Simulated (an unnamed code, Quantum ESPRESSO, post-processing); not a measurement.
# Charging W(110), 5 layers, part 4 of 6

Aim: potential against charge for W(110), 5 layers facing a metal electrode, and the capacitance that follows.

Quantum ESPRESSO 7.5; plane-wave DFT, PBE, GBRV ultrasoft pseudopotentials; geometry by the unnamed code with PAW datasets.

So far. Step 6 (Self-consistent run: charge 0.0106 e): The electrode's potential over the Fermi level goes from 4.837 to 6.204 eV, the far face's from 4.897 to 4.895 eV. Step 7 (Ground state: charge 0.0212 e): The electrode's potential over the Fermi level goes from 6.204 to 7.586 eV, the far face's from 4.895 to 4.896 eV.

**8. Ground state: charge 0.0424 e**

Input file q5.in:

```
&control
  prefix = 'q5'
  outdir = './out'
  pseudo_dir = './pseudo'
  calculation = 'scf'
  tprnfor = .true.
/
&system
  ibrav = 0
  nat = 5
  ntyp = 1
  ecutwfc = 40
  ecutrho = 200
  occupations = 'smearing'
  smearing = 'mv'
  degauss = 0.02
  assume_isolated = 'esm'
  esm_bc = 'bc3'
  tot_charge = 0.0424
/
&electrons
  conv_thr = 1e-08
  mixing_beta = 0.4
  electron_maxstep = 120
  mixing_mode = 'local-TF'
  startingpot = 'file'
/
ATOMIC_SPECIES
  W   183.8400  w_pbe_v1.2.uspp.F.UPF
CELL_PARAMETERS angstrom
  2.23445742850000 -1.58000000000000 0.00000000000000
  2.23445742850000 1.58000000000000 0.00000000000000
  0.00000000000000 0.00000000000000 23.93782971420000
ATOMIC_POSITIONS crystal
  W   0.000000000000 0.000000000000 -0.165711356364
  W   0.500000000000 0.500000000000 -0.072367162064
  W   0.000000000000 0.000000000000 0.020977032236
  W   0.500000000000 0.500000000000 0.115999558582
  W   0.000000000000 0.000000000000 0.207486237877
K_POINTS automatic
  10 10 1 0 0 0
```

Command:

```bash
> cp -r out/q4.save out/q5.save
> OMP_NUM_THREADS=1 mpirun -n 4 pw.x -nk 4 -in q5.in > q5.out
```

What it wrote:

```text
[banner, memory and clock lines left out]
Program PWSCF v.7.5 starts
[...]
Message from routine setup:
[...]
number of electrons       =        69.96
     number of Kohn-Sham states=           42
     kinetic-energy cutoff     =      40.0000  Ry
     charge density cutoff     =     200.0000  Ry
[...]
number of k points=    31  Marzari-Vanderbilt smearing, width (Ry)=  0.0200
[...]
Dense  grid:    54489 G-vectors     FFT dimensions: (  24,  24, 216)
[...]
The initial density is read from file :
[...]
negative rho (up, down):  3.330E-01 0.000E+00
     Starting wfcs are   65 randomized atomic wfcs
[...]
negative rho (up, down):  3.343E-01 0.000E+00
[...]
estimated scf accuracy    <      14.26752685 Ry
[...]
negative rho (up, down):  3.346E-01 0.000E+00
[...]
estimated scf accuracy    <       0.88412307 Ry
[...]
negative rho (up, down):  3.346E-01 0.000E+00
[...]
estimated scf accuracy    <       0.08077201 Ry
[...]
negative rho (up, down):  3.335E-01 0.000E+00
[...]
estimated scf accuracy    <       0.09397149 Ry
[...]
negative rho (up, down):  3.329E-01 0.000E+00
[...]
estimated scf accuracy    <       0.08664969 Ry
[...]
negative rho (up, down):  3.324E-01 0.000E+00
[...]
estimated scf accuracy    <       0.02320073 Ry
[...]
negative rho (up, down):  3.323E-01 0.000E+00
[...]
estimated scf accuracy    <       0.00455071 Ry
[...]
negative rho (up, down):  3.323E-01 0.000E+00
[...]
estimated scf accuracy    <       0.00348989 Ry
[...]
negative rho (up, down):  3.322E-01 0.000E+00
[...]
estimated scf accuracy    <       0.00456193 Ry
[...]
negative rho (up, down):  3.322E-01 0.000E+00
[...]
estimated scf accuracy    <       0.02162525 Ry
[...]
negative rho (up, down):  3.325E-01 0.000E+00
[...]
estimated scf accuracy    <       0.01668499 Ry
[...]
negative rho (up, down):  3.333E-01 0.000E+00
[...]
estimated scf accuracy    <       0.01593301 Ry
[...]
negative rho (up, down):  3.329E-01 0.000E+00
[...]
estimated scf accuracy    <       0.01747151 Ry
[...]
negative rho (up, down):  3.328E-01 0.000E+00
[...]
estimated scf accuracy    <       0.00020824 Ry
[...]
negative rho (up, down):  3.328E-01 0.000E+00
[...]
estimated scf accuracy    <       0.00020605 Ry
[...]
negative rho (up, down):  3.329E-01 0.000E+00
[...]
estimated scf accuracy    <       0.00013800 Ry
[...]
negative rho (up, down):  3.330E-01 0.000E+00
[...]
estimated scf accuracy    <       0.00042194 Ry
[...]
negative rho (up, down):  3.330E-01 0.000E+00
[...]
estimated scf accuracy    <       0.00011059 Ry
[...]
negative rho (up, down):  3.331E-01 0.000E+00
[...]
estimated scf accuracy    <       0.00013218 Ry
[...]
negative rho (up, down):  3.331E-01 0.000E+00
[...]
estimated scf accuracy    <       0.00001987 Ry
[...]
negative rho (up, down):  3.332E-01 0.000E+00
[...]
estimated scf accuracy    <       0.00000504 Ry
[...]
negative rho (up, down):  3.331E-01 0.000E+00
[...]
estimated scf accuracy    <       0.00001341 Ry
[...]
negative rho (up, down):  3.332E-01 0.000E+00
[...]
estimated scf accuracy    <       0.00001188 Ry
[...]
negative rho (up, down):  3.332E-01 0.000E+00
[...]
estimated scf accuracy    <       0.00001376 Ry
[...]
negative rho (up, down):  3.332E-01 0.000E+00
[...]
estimated scf accuracy    <       0.00001090 Ry
[...]
negative rho (up, down):  3.332E-01 0.000E+00
[...]
estimated scf accuracy    <       0.00000854 Ry
[...]
negative rho (up, down):  3.332E-01 0.000E+00
[...]
estimated scf accuracy    <       0.00000447 Ry
[...]
negative rho (up, down):  3.332E-01 0.000E+00
[...]
estimated scf accuracy    <       0.00000548 Ry
[...]
negative rho (up, down):  3.332E-01 0.000E+00
[...]
estimated scf accuracy    <       0.00000558 Ry
[...]
negative rho (up, down):  3.331E-01 0.000E+00
[...]
estimated scf accuracy    <       0.00000457 Ry
[...]
negative rho (up, down):  3.331E-01 0.000E+00
[...]
estimated scf accuracy    <       0.00000132 Ry
[...]
negative rho (up, down):  3.332E-01 0.000E+00
[...]
estimated scf accuracy    <       0.00000011 Ry
[...]
negative rho (up, down):  3.332E-01 0.000E+00
[...]
estimated scf accuracy    <       0.00000024 Ry
[...]
negative rho (up, down):  3.332E-01 0.000E+00
[...]
estimated scf accuracy    <       0.00000003 Ry
[...]
negative rho (up, down):  3.332E-01 0.000E+00
[...]
the Fermi energy is   -10.3916 ev
!    total energy              =    -795.44631102 Ry
     estimated scf accuracy    <          1.8E-09 Ry
     smearing contrib. (-TS)   =      -0.00181473 Ry
     internal energy E=F+TS    =    -795.44449629 Ry
[...]
one-electron contribution =  -88802.34164755 Ry
     hartree contribution      =   44358.66738269 Ry
     xc contribution           =    -205.98911758 Ry
     ewald contribution        =   43854.21888613 Ry
     convergence has been achieved in  35 iterations
     negative rho (up, down):  3.332E-01 0.000E+00
[...]
Total force =     0.032706     Total SCF correction =     0.000320
[...]
```

Numbers from this step:

```
Fermi energy                                                   : -10.39 eV
vacuum line at the lower end of the cell, over the Fermi level : 4.893 eV
slope of the potential above                                   : 1.080 eV/Å
vacuum line at the upper end of the cell, over the Fermi level : 10.39 eV
```

The electrode's potential over the Fermi level goes from 7.586 to 10.388 eV, the far face's from 4.896 to 4.893 eV.

Gauss's law asks for a slope of 180.95 q/A = 1.087 eV/Å in the gap; the run gives 1.080.

Each curve counts from the Fermi level of its own run.

The potential energy (potential at -0.0212 e) oscillates, so the rows of the table below give means over windows of 2.27 Å about each position, cut where the curve ends. Its maxima inside the range that stand out by 2 % of the span (Å: eV): -2.9: -2.83, -0.7: -3.09, 1.7: -2.63, 3.9: -3.26, 7.4: 4.36. Its minima: -4.0: -15.3, -1.8: -15.9, 0.6: -15.8, 2.8: -15.9, 5.0: -15.3.

The runs together. The potential energy by z; means over each step:

```tsv
z (Å)	potential at -0.0212 e (eV)	potential at -0.0106 e (eV)	potential at 0 e (eV)	potential at 0.0106 e (eV)	potential at 0.0212 e (eV)	potential at 0.0424 e (eV)
-10.84	4.90	4.90	4.90	4.90	4.90	4.89
-8.57	4.90	4.90	4.89	4.89	4.89	4.89
-6.30	4.14	4.15	4.14	4.14	4.14	4.14
-4.03	-8.96	-8.95	-8.96	-8.96	-8.95	-8.95
-1.76	-9.72	-9.72	-9.72	-9.72	-9.72	-9.72
0.51	-9.66	-9.66	-9.67	-9.67	-9.67	-9.67
2.78	-9.73	-9.73	-9.73	-9.73	-9.73	-9.74
5.05	-8.94	-8.95	-8.95	-8.95	-8.96	-8.97
7.32	3.85	3.99	4.14	4.30	4.47	4.83
9.59	3.44	4.13	4.83	5.56	6.30	7.81
```

**9. Potential against charge, and the capacitance**

Read from the output:

* mean capacitance (straight-line fit): 1.753 μF/cm²
* effective gap ε₀/C: 5.050 Å

Table of electrode's potential less the Fermi level by charge of the slab:

```tsv
charge of the slab (1e13 e/cm²)	electrode's potential less the Fermi level (eV)
-3.00	2.16
-1.50	3.49
0.00	4.84
1.50	6.20
3.00	7.59
6.00	10.4
```

The differential capacitance by charge of the slab:

```tsv
charge of the slab (1e13 e/cm²)	differential capacitance (μF/cm²)
-2.25	1.82
-0.75	1.78
0.75	1.76
2.25	1.74
4.50	1.72
```

**10. Self-consistent run: constant Fermi level -4.5 eV**

GC-SCF turns the question round: the Fermi level is set (gcscf_mu, against the electrode) and the charge is found.

mu0.in, as its differences from the input of step 8:

```diff
@@ -1,3 +1,3 @@
 &control
-  prefix = 'q5'
+  prefix = 'mu0'
   outdir = './out'
@@ -18,10 +18,14 @@
   esm_bc = 'bc3'
-  tot_charge = 0.0424
+  lgcscf = .true.
+  gcscf_mu = -4.5
+  gcscf_conv_thr = 0.001
 /
 &electrons
-  conv_thr = 1e-08
-  mixing_beta = 0.4
-  electron_maxstep = 120
-  mixing_mode = 'local-TF'
-  startingpot = 'file'
+  conv_thr = 1e-09
+  mixing_beta = 0.2
+  electron_maxstep = 160
+  mixing_mode = 'TF'
+  diagonalization = 'rmm-davidson'
+  diago_rmm_conv = .false.
+  diago_full_acc = .true.
 /
```

Command:

```bash
> OMP_NUM_THREADS=1 mpirun -n 4 pw.x -nk 4 -in mu0.in > mu0.out
```

What it wrote:

```text
[banner, memory and clock lines left out]
Program PWSCF v.7.5 starts
[citation notice left out]

[...]
Message from routine iosys:
[...]
Message from routine setup:
[...]
bravais-lattice index     =            0
     lattice parameter (alat)  =       5.1715  a.u.
     unit-cell volume          =    1140.6188 (a.u.)^3
     number of atoms/cell      =            5
     number of atomic types    =            1
     number of electrons       =        70.00
     number of Kohn-Sham states=           42
     kinetic-energy cutoff     =      40.0000  Ry
     charge density cutoff     =     200.0000  Ry
     scf convergence threshold =      1.0E-09
     mixing beta               =       0.2000
     number of iterations used =            8  TF        mixing
     Exchange-correlation= SLA  PW   PBE  PBE
                           (   1   4   3   4   0   0   0)

     Effective Screening Medium Method
     Boundary Conditions: Vacuum-Slab-Metal
     total charge in unit cell        =   0.0000
     grid points for fit at edges     =        4

     >>>>> Grand-Canonical SCF is activated <<<<<
     Initial Total Charge  =     0.000000 e
     Target Fermi Energy   =    -4.500000 eV
     Thr. of Fermi Energy  =     0.001000 eV
     Wave-shift of Kerker  =     0.400000 bohr^-1
     Wave-shift of Hartree =     1.500000 bohr^-1
     Mixing Rate of Fermi  =     0.050000

[...]
PseudoPot. # 1 for W  read from file:
     ./pseudo/w_pbe_v1.2.uspp.F.UPF
     Pseudo is Ultrasoft + core correction, Zval = 14.0
     Generated by new atomic code, or converted to UPF format
     Using radial grid of  923 points,  8 beta functions with:
                l(1) =   0
                l(2) =   0
                l(3) =   0
                l(4) =   1
                l(5) =   1
                l(6) =   2
                l(7) =   2
                l(8) =   3
     Q(r) pseudized with  6 coefficients,  rinner =    1.350   1.350   1.350
                                                       1.350   1.350   1.350
                                                       1.350

     atomic species   valence    mass     pseudopotential
     W                14.00   183.84000     W ( 1.00)

      4 Sym. Ops. (no inversion) found

[...]
number of k points=    31  Marzari-Vanderbilt smearing, width (Ry)=  0.0200
[...]
Dense  grid:    54489 G-vectors     FFT dimensions: (  24,  24, 216)

     Smooth grid:    38971 G-vectors     FFT dimensions: (  24,  24, 192)

     Initial potential from superposition of free atoms

     starting charge      69.4983, renormalised to      70.0000

     negative rho (up, down):  3.211E-01 0.000E+00
     Starting wfcs are   65 randomized atomic wfcs

     Self-consistent Calculation

     iteration #  1     ecut=    40.00 Ry     beta= 0.20
     Davidson diagonalization with overlap
     ethr =  1.00E-05,  avg # of iterations = 23.0

     negative rho (up, down):  3.211E-01 0.000E+00

     total energy              =    -795.53567102 Ry
     estimated scf accuracy    <       0.16192899 Ry

     total charge of GC-SCF    =      -0.00863782 e
     the Fermi energy          =      -6.28835699 eV
                        (error :       1.78835699 eV)

     iteration #  2     ecut=    40.00 Ry     beta= 0.20
[...]
negative rho (up, down):  3.213E-01 0.000E+00

[...]
total energy              =    -795.44593891 Ry
     estimated scf accuracy    <       0.13711872 Ry

     total charge of GC-SCF    =      -0.00766355 e
     the Fermi energy          =      -4.14075850 eV
                        (error :       0.35924150 eV)

     iteration #  3     ecut=    40.00 Ry     beta= 0.20
     RMM-DIIS diagonalization
     c_bands:  2 eigenvalues not converged
     c_bands:  4 eigenvalues not converged
     c_bands:  4 eigenvalues not converged
     c_bands:  3 eigenvalues not converged
     c_bands:  1 eigenvalues not converged
     c_bands:  2 eigenvalues not converged
     c_bands:  1 eigenvalues not converged
[...]
negative rho (up, down):  3.222E-01 0.000E+00

[...]
total energy              =    -795.51215115 Ry
     estimated scf accuracy    <       0.14384160 Ry

     total charge of GC-SCF    =      -0.00846790 e
     the Fermi energy          =      -5.41991591 eV
                        (error :       0.91991591 eV)

     iteration #  4     ecut=    40.00 Ry     beta= 0.20
     RMM-DIIS diagonalization
     c_bands:  1 eigenvalues not converged
     c_bands:  3 eigenvalues not converged
[...]
negative rho (up, down):  3.253E-01 0.000E+00

[...]
total energy              =    -795.41650207 Ry
     estimated scf accuracy    <       0.06690902 Ry

     total charge of GC-SCF    =      -0.00838120 e
     the Fermi energy          =      -4.97272894 eV
                        (error :       0.47272894 eV)

     iteration #  5     ecut=    40.00 Ry     beta= 0.20
[...]
negative rho (up, down):  3.287E-01 0.000E+00

[...]
total energy              =    -795.46056464 Ry
     estimated scf accuracy    <       0.00524629 Ry

     total charge of GC-SCF    =      -0.00703293 e
     the Fermi energy          =      -4.22932802 eV
                        (error :       0.27067198 eV)

     iteration #  6     ecut=    40.00 Ry     beta= 0.20
     RMM-DIIS diagonalization
     c_bands:  1 eigenvalues not converged
     c_bands:  2 eigenvalues not converged
[...]
negative rho (up, down):  3.304E-01 0.000E+00

[...]
total energy              =    -795.46922186 Ry
     estimated scf accuracy    <       0.00899203 Ry

     total charge of GC-SCF    =      -0.00721160 e
     the Fermi energy          =      -4.75182629 eV
                        (error :       0.25182629 eV)

[...]
iteration # 29     ecut=    40.00 Ry     beta= 0.20
     RMM-DIIS diagonalization
[...]
negative rho (up, down):  3.331E-01 0.000E+00

[...]
total energy              =    -795.46987646 Ry
     estimated scf accuracy    <          6.5E-09 Ry

     total charge of GC-SCF    =      -0.00266905 e
     the Fermi energy          =      -4.49976139 eV
                        (error :       0.00023861 eV)

     iteration # 30     ecut=    40.00 Ry     beta= 0.20
[...]
negative rho (up, down):  3.331E-01 0.000E+00

[...]
total energy              =    -795.46992647 Ry
     estimated scf accuracy    <          5.1E-09 Ry

     total charge of GC-SCF    =      -0.00268400 e
     the Fermi energy          =      -4.49982936 eV
                        (error :       0.00017064 eV)

     iteration # 31     ecut=    40.00 Ry     beta= 0.20
     RMM-DIIS diagonalization
[...]
negative rho (up, down):  3.331E-01 0.000E+00

[...]
total energy              =    -795.46992716 Ry
     estimated scf accuracy    <          1.7E-09 Ry

     total charge of GC-SCF    =      -0.00265839 e
     the Fermi energy          =      -4.49978760 eV
                        (error :       0.00021240 eV)

     iteration # 32     ecut=    40.00 Ry     beta= 0.20
     RMM-DIIS diagonalization
[...]
negative rho (up, down):  3.331E-01 0.000E+00

[...]
End of self-consistent calculation

          k = 0.0000 0.0000 0.0000 (  4845 PWs)   bands (ev):

   -78.8086 -78.7730 -78.7150 -78.5436 -78.5142 -43.5551 -43.3149 -42.9597
   -42.7511 -42.6492 -42.6180 -42.4777 -42.4269 -42.4230 -42.4122 -42.3927
   -42.2440 -42.2169 -42.0763 -42.0566 -13.8769 -12.8025 -11.4788 -10.7403
   -10.6986  -8.0412  -7.5883  -6.8739  -6.3356  -6.2256  -6.0163  -5.9438
    -5.8480  -5.7737  -5.4164  -4.6848  -4.3781  -3.9726  -2.9258  -2.7773
    -2.6586  -2.5974

          k = 0.0612 0.0866 0.0000 (  4843 PWs)   bands (ev):

   -78.7997 -78.7659 -78.7103 -78.5377 -78.5084 -43.5225 -43.3052 -42.9960
   -42.7875 -42.6938 -42.6475 -42.4882 -42.4671 -42.4622 -42.4525 -42.4254
   -42.2889 -42.2597 -42.1182 -42.0983 -13.5270 -12.4741 -11.1501 -10.3886
   -10.3408  -7.9645  -7.5413  -6.8484  -6.6328  -6.3814  -6.2069  -6.0934
    -6.0211  -5.5608  -5.1392  -5.0684  -4.5289  -4.0271  -3.1528  -3.0465
    -2.7014  -2.6593

[...]
the Fermi energy is    -4.4999 ev

!    total energy              =    -795.47005133 Ry
     estimated scf accuracy    <          9.0E-10 Ry

!    total charge of GC-SCF    =      -0.00262627 e
     smearing contrib. (-TS)   =      -0.00185190 Ry
     internal energy E=F+TS    =    -795.46819943 Ry

     The total energy is F=E-TS. E is the sum of the following terms:
     one-electron contribution =  -88832.65691260 Ry
     hartree contribution      =   44388.97458357 Ry
     xc contribution           =    -206.00562516 Ry
     ewald contribution        =   43854.21888613 Ry
     pot.stat. contrib. (-muN) =       0.00086862 Ry

     convergence has been achieved in  32 iterations

     negative rho (up, down):  3.331E-01 0.000E+00

     Forces acting on atoms (cartesian axes, Ry/au):

     atom    1 type  1   force =     0.00000000    0.00000000    0.01346449
     atom    2 type  1   force =     0.00000000    0.00000000   -0.02642067
     atom    3 type  1   force =     0.00000000    0.00000000    0.01293128
     atom    4 type  1   force =     0.00000000    0.00000000   -0.00042427
     atom    5 type  1   force =     0.00000000    0.00000000    0.00061944

     Total force =     0.032359     Total SCF correction =     0.000437

[...]
```

Numbers from this step:

```
Fermi energy                                                   : -4.500 eV
charge found by GC-SCF                                         : -0.002626 e
vacuum line at the lower end of the cell, over the Fermi level : 4.892 eV
slope of the potential above                                   : -0.06685 eV/Å
vacuum line at the upper end of the cell, over the Fermi level : 4.500 eV
```

Electrostatic potential energy of an electron; zero at the Fermi level. The potential energy, planar mean by z:

```tsv
z (Å)	potential energy, planar mean (eV)
-11.5	4.89
-11.0	4.89
-10.5	4.89
-10.0	4.89
-9.5	4.89
-9.0	4.89
-8.5	4.89
-8.0	4.89
-7.5	4.88
-7.0	4.84
-6.5	4.73
-6.0	4.35
-5.5	3.07
-5.0	-1.09
-4.5	-10.0
-4.0	-15.2
-3.5	-11.3
-3.0	-3.54
-2.5	-6.42
-2.0	-14.5
-1.5	-14.8
-1.0	-7.04
-0.5	-3.50
0.0	-11.2
0.5	-15.8
1.0	-11.3
1.5	-3.29
2.0	-6.29
2.5	-14.4
3.0	-14.9
3.5	-7.35
4.0	-3.80
4.5	-11.5
5.0	-15.2
5.5	-10.0
6.0	-1.03
6.5	3.02
7.0	4.28
7.5	4.63
8.0	4.72
8.5	4.72
9.0	4.70
9.5	4.66
10.0	4.63
10.5	4.60
11.0	4.56
11.5	4.53
```

Gauss's law asks for a slope of 180.95 q/A = -0.067 eV/Å in the gap; the run gives -0.067.

[end of part 4 of 6]

[Logs are printed without paths, hosts, clocks, repeated set-up lines and the standing remarks that a program may print on its own settings, such as how far it seeks lower states.]

[Hosts, paths, dates, database ids (printed as entryN), source tags and the programs' standing remarks are cut or masked in the printed files.]

[Maps of the electrostatic potential energy from the unnamed code leave out the sawtooth potential of an applied field or a dipole correction, so their vacuum need not be flat; planar profiles and work functions include it.]
